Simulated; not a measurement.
# The In2S2 bilayer (AB) under a gate

Wanted: Fermi level and gate voltage of the In2S2 bilayer (AB) as it is charged.

Program: an electronic-structure code. Level of theory: plane-wave DFT, PBE-D3(BJ), built-in PAW. Results are calculated unless marked as measured.

## 1. The starting structure

The cell holds 8 atoms: 4 S and 4 In. Cell: a = 3.900 Å, b = 3.900 Å, c = 57.025 Å, α = 90.0°, β = 90.0°, γ = 120.0°. Regions: layer 1: In2S2, 4 atoms (2 S and 2 In); layer 2: In2S2, 4 atoms (2 S and 2 In). Vacuum lies along c.

## 2. Relaxation

The starting cell is a guess, so the in-plane lattice and the atoms are relaxed first, with the slab cut off from its images along the normal.

Input file input.yaml:

```yaml
crystal:
  lattice:
    - [3.9, 0.0, 0.0]
    - [-1.95, 3.3774990748, 0.0]
    - [0.0, 0.0, 57.0251121992]
  atoms:
    - { symbol: S, position: [0.3333333333, 0.6666666667, 0.3857949446] }
    - { symbol: In, position: [0.0, 0.0, 0.4048440618] }
    - { symbol: In, position: [0.0, 0.0, 0.454646682] }
    - { symbol: S, position: [0.3333333333, 0.6666666667, 0.4736957992] }
    - { symbol: S, position: [0.6666666667, 0.3333333333, 0.5263042008] }
    - { symbol: In, position: [0.3333333333, 0.6666666667, 0.545353318] }
    - { symbol: In, position: [0.3333333333, 0.6666666667, 0.5951559382] }
    - { symbol: S, position: [0.6666666667, 0.3333333333, 0.6142050554] }
  periodic: [true, true, false]
kpoints:
  mp_grid: { grid: [12, 12, 1] }
hamiltonian:
  xc: pbe
  dispersion: d3bj
scf:
  occupations: { method: fermi_dirac, width: 0.05 }
  convergence: { dr2_threshold: 1.0e-09 }
relax:
  f_tol: 0.004
  max_steps: 90
  cell: {}
output:
  write_potential: true
  write_density: true
  volumetric_format: npy
```

Command:

```bash
$ dft run input.yaml --threads 4 --pin off --max-ram 16384MiB --backend cpu --events-out ev --progress --plain --runs-dir out
```

Numbers of over 12 decimals in the logs are rounded to 6 here.

The program printed:

```text
Warning: relax.cell: scf.convergence.dr2_threshold = 1e-9 eV is looser than the 1.50899039986e-10 eV advised for a relaxation that steers and ends on the stress (1e-10 eV for each atom of the cell: 8, times the square of relax.cell.stress_2d_tol = 0.05 N/m over 23.0 Å (the atoms' height at the walk's start and 5 Å past either face), 2.172e-2 GPa, over a crystal's default 0.05). What an SCF threshold leaves in a stress goes as its square root, and in the free energy as the threshold itself, and one threshold admits the most on a small cell: [figures from the program's tests cut] Set scf.convergence.dr2_threshold to 1.50899039986e-10 eV or tighter. [rest of the remark cut]
Engine: dft, aarch64-unknown-linux-gnu
Pseudopotentials: kind: paw
Pseudopotential: S, paw, valence charge 6, recommended cutoff 420 eV (normal), S.paw
Pseudopotential: In, paw, valence charge 13, recommended cutoff 420 eV (normal), In.paw
Functional definition: PBE
  parameter kappa = 0.804
  parameter beta = 0.066725
  exchange = pbe_x(kappa = kappa, mu = beta*pi^2/3)
  correlation = pbe_c(beta = beta)
Crystal: 8 atoms, lattice volume = 751.149 Å³
Basis set: ecut = 420 eV, 14891 PW (Γ), exchange–correlation on 54×54×768 points (8 copies of the dense FFT grid, shifted against one another)
Bands: 46, of which v1, the nominal top of the filled ones, is band 38 counted from 1 (37 counted from 0)
Symmetry: 6 space group operations
Space group: P3m1 (ITA 156), of the structure as read, at distance tolerance 9.1e-5 Å
k-points: 19 of 144 (time reversal used)
Non-local potential: S, projectors of the file, l = 0: 2, l = 1: 2, l = 2: 2
Non-local potential: In, projectors of the file, l = 0: 2, l = 1: 2, l = 2: 2, l = 3: 2
PAW form: soft (Blöchl's): semilocal exchange-correlation on the pseudo side does not see the compensation charge
PAW one-centre angular grid: S, 110 points (default); XC on 64 Gauss nodes
PAW one-centre angular grid: In, 590 points (default); XC on 64 Gauss nodes
Initial density: superposition of atomic densities (neutral atoms: chi_scale 0, normalization atom), corrected by the library's trained network
Initial wavefunctions: pseudopotential atomic-orbital guess
Functional: x = pbe(κ = 0.804, μ = 0.219515), c = pbe(β = 0.066725)
SCF iter   1: F=—  HF=-26005.664089 eV  |F-HF|=—  |Δ(HF+E_count)|=         —  Δρ=1.06e-3  dr2=2.73e-2  ethr=1.77e-3  ⟨swp⟩=14.2  Hψ=5737  notcnv=0
preconditioner: auto → Resta (q_TF=auto, 1.862 Å⁻¹)  ε∞=1.8  [insulator: Δε(μ)=1.104 eV  Ē_g=13.493 eV  σ=0.050 eV  W_gap=1.00  n_scr=38 (ndim 8)  ℏωp=11.8 eV  f_vac=0.708  D(μ)=0.00/eV (n_scr^D=0)  ε∞_Penn≈1.8  vacuum switching on, ρ_ref=1.3e-2 e/Å³]
SCF iter   2: F=—  HF=-26005.663842 eV  |F-HF|=—  |Δ(HF+E_count)|=   2.47e-4  Δρ=6.37e-4  dr2=3.37e-2  ethr=3.60e-5  ⟨swp⟩=3.5  Hψ=2016  notcnv=0  defer=64
SCF iter   3: F=—  HF=-26005.660748 eV  |F-HF|=—  |Δ(HF+E_count)|=   3.09e-3  Δρ=3.24e-4  dr2=5.72e-3  ethr=3.60e-5  ⟨swp⟩=2.5  Hψ=1108  notcnv=0  defer=64
SCF iter   4: F=—  HF=-26005.660523 eV  |F-HF|=—  |Δ(HF+E_count)|=   2.25e-4  Δρ=1.52e-4  dr2=1.85e-4  ethr=7.53e-6  ⟨swp⟩=2.5  Hψ=1085  notcnv=0  defer=64
SCF iter   5: F=—  HF=-26005.660964 eV  |F-HF|=—  |Δ(HF+E_count)|=   4.41e-4  Δρ=5.83e-5  dr2=3.19e-5  ethr=2.44e-7  ⟨swp⟩=3.3  Hψ=1935  notcnv=0  defer=64
SCF iter   6: F=—  HF=-26005.661031 eV  |F-HF|=—  |Δ(HF+E_count)|=   6.72e-5  Δρ=2.30e-5  dr2=2.90e-5  ethr=4.20e-8  ⟨swp⟩=2.9  Hψ=1801  notcnv=0  defer=64
SCF iter   7: F=—  HF=-26005.661031 eV  |F-HF|=—  |Δ(HF+E_count)|=   4.48e-7  Δρ=1.53e-5  dr2=1.78e-5  ethr=3.81e-8  ⟨swp⟩=2.8  Hψ=1250  notcnv=0  defer=64
SCF iter   8: F=—  HF=-26005.661031 eV  |F-HF|=—  |Δ(HF+E_count)|=   2.69e-7  Δρ=7.70e-6  dr2=2.95e-6  ethr=2.34e-8  ⟨swp⟩=1.5  Hψ=982  notcnv=0  defer=64
SCF iter   9: F=—  HF=-26005.661193 eV  |F-HF|=—  |Δ(HF+E_count)|=   1.62e-4  Δρ=3.20e-6  dr2=1.83e-7  ethr=3.88e-9  ⟨swp⟩=2.9  Hψ=1696  notcnv=0  defer=64
SCF iter  10: F=—  HF=-26005.661193 eV  |F-HF|=—  |Δ(HF+E_count)|=   2.10e-9  Δρ=2.03e-6  dr2=9.88e-8  ethr=2.40e-10  ⟨swp⟩=2.6  Hψ=1459  notcnv=0  defer=64
SCF iter  11: F=—  HF=-26005.661193 eV  |F-HF|=—  |Δ(HF+E_count)|=   7.70e-9  Δρ=5.33e-7  dr2=8.00e-9  ethr=1.30e-10  ⟨swp⟩=2.3  Hψ=1573  notcnv=0  defer=64
SCF iter  12: F=—  HF=-26005.661193 eV  |F-HF|=—  |Δ(HF+E_count)|=  4.77e-10  Δρ=1.94e-7  dr2=1.79e-9  ethr=1.05e-11  ⟨swp⟩=3.1  Hψ=1761  notcnv=0  defer=64
SCF iter  13: F=-26005.661193 eV  HF=-26005.661193 eV  |F-HF|=2.62e-10  |Δ(HF+E_count)|=    0.00e0  Δρ=1.30e-7  dr2=6.90e-10  ethr=1.32e-12  ⟨swp⟩=9.8  Hψ=6377  notcnv=0
SCF 1 converged in 13 iterations: F = -26005.661193 eV  dr2 = 6.90e-10
  greatest PAW one-centre occupation: 0.982 electrons in one spin orbital (limit 2), on the In atom at site 6 (counted from 0), in its partial waves of l = 2
relax step   1: F+E_penalty+E_count = -26005.66119308 eV  Δ(F+E_penalty+E_count) = +0.000e0 eV  max|allowed force component| = 7.881e-1 eV/Å  Δτ_max = 0.0000 Å  P = +2.820 N/m  Ω = 751.149 Å³  fix = [c, alpha, beta]  reactions: c +0.000 N/m  (13 SCF iters, accepted)
Crystal: 8 atoms, lattice volume = 738.188 Å³
Basis set: ecut = 420 eV, 14495 PW (Γ), exchange–correlation on 54×54×768 points (8 copies of the dense FFT grid, shifted against one another)
Initial density: handed on by an earlier stage of this run
Initial wavefunctions: those handed on with the density
iter 1 solved again at ethr=2.24e-4 eV; its pass at ethr=3.10e-3 eV (dr2=1.71e-1 eV) is discarded
SCF iter   1: F=—  HF=-26005.717857 eV  |F-HF|=—  |Δ(HF+E_count)|=         —  Δρ=4.63e-3  dr2=1.71e-1  ethr=2.24e-4  ⟨swp⟩=2.2  Hψ=6313  notcnv=0
preconditioner: auto → Resta (q_TF=auto, 1.868 Å⁻¹)  ε∞=1.8  [insulator: Δε(μ)=1.443 eV  Ē_g=13.356 eV  σ=0.050 eV  W_gap=1.00  n_scr=32 (ndim 8)  ℏωp=11.9 eV  f_vac=0.711  D(μ)=0.00/eV (n_scr^D=0)  ε∞_Penn≈1.8  vacuum switching on, ρ_ref=1.3e-2 e/Å³]
SCF iter   2: F=—  HF=-26005.685949 eV  |F-HF|=—  |Δ(HF+E_count)|=   3.19e-2  Δρ=2.52e-3  dr2=4.64e-2  ethr=2.24e-4  ⟨swp⟩=4.6  Hψ=1905  notcnv=0  defer=2
SCF iter   3: F=—  HF=-26005.680655 eV  |F-HF|=—  |Δ(HF+E_count)|=   5.29e-3  Δρ=1.31e-3  dr2=2.61e-2  ethr=6.11e-5  ⟨swp⟩=4.0  Hψ=2097  notcnv=0  defer=22
SCF iter   4: F=—  HF=-26005.679254 eV  |F-HF|=—  |Δ(HF+E_count)|=   1.40e-3  Δρ=4.54e-4  dr2=1.91e-2  ethr=3.44e-5  ⟨swp⟩=3.3  Hψ=1386  notcnv=0  defer=34
SCF iter   5: F=—  HF=-26005.677268 eV  |F-HF|=—  |Δ(HF+E_count)|=   1.99e-3  Δρ=1.85e-4  dr2=2.04e-4  ethr=2.51e-5  ⟨swp⟩=2.2  Hψ=1119  notcnv=0  defer=35
[...]
SCF iter   7: F=—  HF=-26005.779414 eV  |F-HF|=—  |Δ(HF+E_count)|=   9.37e-5  Δρ=1.48e-5  dr2=4.35e-6  ethr=1.81e-8  ⟨swp⟩=3.3  Hψ=1871  notcnv=0  defer=37
SCF iter   8: F=—  HF=-26005.779575 eV  |F-HF|=—  |Δ(HF+E_count)|=   1.60e-4  Δρ=8.24e-6  dr2=4.71e-6  ethr=5.72e-9  ⟨swp⟩=2.8  Hψ=1493  notcnv=0  defer=37
SCF iter   9: F=—  HF=-26005.779574 eV  |F-HF|=—  |Δ(HF+E_count)|=   3.91e-7  Δρ=4.23e-6  dr2=1.95e-7  ethr=5.72e-9  ⟨swp⟩=1.9  Hψ=914  notcnv=0  defer=37
SCF iter  10: F=—  HF=-26005.779574 eV  |F-HF|=—  |Δ(HF+E_count)|=   1.01e-7  Δρ=1.27e-6  dr2=1.97e-8  ethr=2.57e-10  ⟨swp⟩=3.1  Hψ=1961  notcnv=0  defer=37
SCF iter  11: F=—  HF=-26005.779574 eV  |F-HF|=—  |Δ(HF+E_count)|=   9.23e-9  Δρ=4.43e-7  dr2=7.22e-9  ethr=2.59e-11  ⟨swp⟩=2.8  Hψ=1909  notcnv=0  defer=37
SCF iter  12: F=—  HF=-26005.779574 eV  |F-HF|=—  |Δ(HF+E_count)|=   1.14e-9  Δρ=1.90e-7  dr2=1.08e-9  ethr=9.50e-12  ⟨swp⟩=2.8  Hψ=1330  notcnv=0  defer=37
SCF iter  13: F=-26005.779574 eV  HF=-26005.779574 eV  |F-HF|=3.64e-11  |Δ(HF+E_count)|=  5.09e-11  Δρ=7.61e-8  dr2=5.21e-11  ethr=1.32e-12  ⟨swp⟩=9.9  Hψ=6157  notcnv=0
SCF 3 converged in 13 iterations: F = -26005.779574 eV  dr2 = 5.21e-11
relax step   3: F+E_penalty+E_count = -26005.77957442 eV  Δ(F+E_penalty+E_count) = -1.021e-1 eV  max|allowed force component| = 4.481e-2 eV/Å  Δτ_max = 0.1942 Å  P = -0.104 N/m  Ω = 744.583 Å³  energy of the carried Pulay correction = +3.871e-4 eV  fix = [c, alpha, beta]  reactions: c -0.000 N/m  (13 SCF iters, accepted)
[...]
relax step   4: F+E_penalty+E_count = -26005.78034205 eV  Δ(F+E_penalty+E_count) = -7.676e-4 eV  max|allowed force component| = 2.116e-2 eV/Å  Δτ_max = 0.0339 Å  P = -0.020 N/m  Ω = 743.228 Å³  energy of the carried Pulay correction = +4.674e-4 eV  fix = [c, alpha, beta]  reactions: c -0.000 N/m  (10 SCF iters, accepted)
[...]
relax step   5: F+E_penalty+E_count = -26005.78052757 eV  Δ(F+E_penalty+E_count) = -1.855e-4 eV  max|allowed force component| = 1.504e-3 eV/Å  Δτ_max = 0.0085 Å  P = +0.020 N/m  Ω = 742.526 Å³  energy of the carried Pulay correction = +5.091e-4 eV  fix = [c, alpha, beta]  reactions: c +0.000 N/m  (10 SCF iters, accepted)
Initial wavefunctions: pseudopotential atomic-orbital guess (no wavefunctions were taken with the density)
iter 1 solved again at ethr=1.90e-7 eV; its pass at ethr=3.10e-3 eV (dr2=1.44e-4 eV) is discarded
SCF iter   1: F=—  HF=-26005.780047 eV  |F-HF|=—  |Δ(HF+E_count)|=         —  Δρ=9.37e-6  dr2=1.14e-7  ethr=1.90e-7  ⟨swp⟩=5.7  Hψ=9224  notcnv=0
SCF iter   2: F=—  HF=-26005.780035 eV  |F-HF|=—  |Δ(HF+E_count)|=   1.14e-5  Δρ=4.43e-6  dr2=2.36e-8  ethr=1.51e-10  ⟨swp⟩=4.2  Hψ=2909  notcnv=0
SCF iter   3: F=—  HF=-26005.780035 eV  |F-HF|=—  |Δ(HF+E_count)|=   3.12e-8  Δρ=7.49e-7  dr2=3.48e-9  ethr=3.10e-11  ⟨swp⟩=2.1  Hψ=1635  notcnv=0
SCF iter   4: F=—  HF=-26005.780035 eV  |F-HF|=—  |Δ(HF+E_count)|=   1.20e-9  Δρ=3.08e-7  dr2=4.50e-9  ethr=1.32e-12  ⟨swp⟩=17.9  Hψ=8293  notcnv=0
SCF iter   5: F=—  HF=-26005.780035 eV  |F-HF|=—  |Δ(HF+E_count)|=  3.89e-10  Δρ=1.73e-7  dr2=1.05e-9  ethr=4.58e-12  ⟨swp⟩=2.0  Hψ=1002  notcnv=0
SCF iter   6: F=-26005.780035 eV  HF=-26005.780035 eV  |F-HF|=8.73e-11  |Δ(HF+E_count)|=  6.18e-11  Δρ=7.99e-8  dr2=5.96e-11  ethr=1.32e-12  ⟨swp⟩=8.9  Hψ=5209  notcnv=0
SCF 6 converged in 6 iterations: F = -26005.780035 eV  dr2 = 5.96e-11
relax step   6: F+E_penalty+E_count = -26005.78003544 eV  Δ(F+E_penalty+E_count) = +4.921e-4 eV  max|allowed force component| = 1.562e-3 eV/Å  Δτ_max = 0.0000 Å  P = +0.018 N/m  Ω = 742.526 Å³  fix = [c, alpha, beta]  reactions: c +0.000 N/m  stress off target by 1.79e-2 N/m on what of the cell is left free  SCF on the basis re-selected at this cell (its energy is not comparable with the rows above)  (6 SCF iters)
basis re-selected at this cell: Δ(F+E_penalty+E_count) = +4.921e-4 eV, ΔP = -0.002 N/m vs the last step (what re-selecting the basis moved, of the pressure what is left beyond the Pulay correction that the steps carried, after the strain that the cell walked since its last selection, with what the two solves' SCF thresholds leave and, on support functions, any second-order correction that the steps lacked; it is no m [...]
WARN: The output density's exchange-correlation potential varies sharply where the density is thin. Do not read a vacuum level from v_tot or v_xc, or from such a field of the output density. On a cell that repeats whose density bears no net charge and no dipole along the vacuum's axis use v_es (v_loc + v_h of the components); under efield.dipole_correction with no amplitude use v_es + v_field, which holds any externa [...]
SCF converged after 6 iterations
Free energy (F): -26005.780035 eV
Harris-Foulkes:  -26005.780035 eV  (|F-HF|=8.73e-11)
Internal energy: -26005.780035 eV  (E = F + TS)
E sigma→0 (E₀):  -26005.780035 eV
Entropy (-TS):   -0.000000 eV (-0.000 meV/atom)
Fermi energy:    -5.350586 eV
--- Per-component energies (eV) ---
  E_band       = -1194.555260
  E_kinetic    = 1396.571854
  E_local      = -371755.035451  (includes V_loc(G=0)·N_el)
  E_nonlocal   = 1584.750296
  E_hartree    = 184780.241271
  E_xc         = -1247.277916
  E_vxc        = -743.824471  (∫ρ·V_xc dr)
  E_paw        = -19023.692509  (= ΣΔE_a)
  E_vpaw       = -1237.499017  (= ΣTr[D̂ρ^β])
  E_aug_tail   = 0.000111  (compensation charges beyond the density's cutoff)
  E_ewald      = 178260.623111
  E_disp       = -1.960802  (pairwise vdW)
  E_smearing   = -0.000000  (= −TS)
  E_closure    = 0.000000  (closes the sum)
  Σ components = -26005.780035   (vs F -26005.780035, Δ=0.00e0)
--- Forces (eV/Å), atoms counted from 1 ---
  atom   1  S      0.00000000    -0.00000000    -0.00154629
  atom   2  In     0.00000000     0.00000000    -0.00094671
  atom   3  In     0.00000000     0.00000000    -0.00059822
  atom   4  S      0.00000000    -0.00000000     0.00053342
  atom   5  S      0.00000000    -0.00000000    -0.00063217
  atom   6  In     0.00000000     0.00000000     0.00066674
  atom   7  In     0.00000000     0.00000000     0.00096198
  atom   8  S      0.00000000    -0.00000000     0.00156167
  max |Σ_I F_I| component: 4.16e-7 eV/Å
--- 2D stress c σ (N/m, compression-positive) ---
        0.017946      -0.000000       0.000000
        0.000000       0.017946      -0.000000
        0.000000      -0.000000       0.000000
  P = ½ c Tr σ = 0.0179 N/m
--- Band table (eV; the first three rows and the last of 19) ---
  k-point 0: bands = [... 34 lower, -7.0570, -7.0570, -6.8230, -6.1347, -4.7371, -4.1729, -3.1497, -3.1070, ... 4 higher]
  k-point 1: bands = [... 34 lower, -7.1673, -7.1214, -6.6709, -6.1002, -4.3836, -3.9545, -2.8259, -2.7729, ... 4 higher]
  k-point 2: bands = [... 34 lower, -7.3589, -7.2929, -6.5651, -6.1363, -3.7959, -3.5804, -2.4909, -2.4438, ... 4 higher]
  k-point 18: bands = [... 34 lower, -7.8755, -7.7906, -7.3192, -7.2068, -3.7079, -3.6766, -2.8788, -2.8720, ... 4 higher]
  the weakly bound empty levels are not read free of the cell's end (no_gap_told)
--- Relaxed structure (5 steps of the walk, 5 accepted, 1 SCFs on fresh bases) ---
  F+E_penalty+E_count = -26005.78003544 eV   max|allowed force component| = 1.562e-3 eV/Å   (the final SCF, on the basis selected at the relaxed cell)
  cell:  # Å, volume = 742.5259 Å³
    - [3.877550, 0.0, 0]
    - [-1.938775, 3.358057, 0]
    - [0, 0, 57.0251121992]
  atoms:
    - { symbol: S, position: [0.333333, 0.666667, 0.384027] }
    - { symbol: In, position: [-1.8503717076008884e-17, -3.238150488543893e-17, 0.404926] }
    - { symbol: In, position: [-1.850371707600888e-17, -3.238150488543893e-17, 0.453980] }
    - { symbol: S, position: [0.333333, 0.666667, 0.474747] }
    - { symbol: S, position: [0.666667, 0.333333, 0.525244] }
    - { symbol: In, position: [0.333333, 0.666667, 0.546022] }
    - { symbol: In, position: [0.333333, 0.666667, 0.595078] }
    - { symbol: S, position: [0.666667, 0.333333, 0.615976] }
```

Elapsed: 2.1 min, on 4 threads of Arm Neoverse V1, shared host; peak memory 1.4 GiB.

Relaxation path:

```csv
step,energy less that of the first step (eV),largest force component (eV/Å),volume (Å³)
1,0.0000,0.7881,751.15
2,-0.0163,0.9282,738.19
3,-0.1184,0.0448,744.58
4,-0.1191,0.0212,743.23
5,-0.1193,0.0015,742.53
6*,-0.1188,0.0016,742.53
```

Relaxation steps marked * repeat the geometry before them on a plane-wave basis chosen anew for their cell, so energy and pressure can jump there.

Forces are held to the 6 operations that the run works with; a distortion that breaks them can't arise in this run.

```csv
cell as run,before,after,change
a (Å),3.900,3.878,-0.6 %
b (Å),3.900,3.878,-0.6 %
```

The atoms that moved most (Å, along periodic axes as changes of fractional coordinates times the final cell, across vacuum about the mean position):

```csv
atom,dx,dy,dz,length
S8,0.000,0.000,0.101,0.101
S1,0.000,0.000,-0.101,0.101
S5,0.000,0.000,-0.060,0.060
S4,0.000,0.000,0.060,0.060
In6,0.000,0.000,0.038,0.038
In3,0.000,0.000,-0.038,0.038
```

The lattice constant a goes from 3.900 to 3.878 Å.

[end of part 1 of 3]

[Logs are printed without paths, hosts, clocks, repeated set-up lines and the standing remarks that a program may print on its own settings, such as how far it seeks lower states.]

[Hosts, paths, dates, database ids (printed as entryN), source tags and the programs' standing remarks are cut or masked in the printed files.]

[Maps of the electrostatic potential energy from the program leave out the sawtooth potential of an applied field or a dipole correction, so their vacuum need not be flat; planar profiles and work functions include it.]
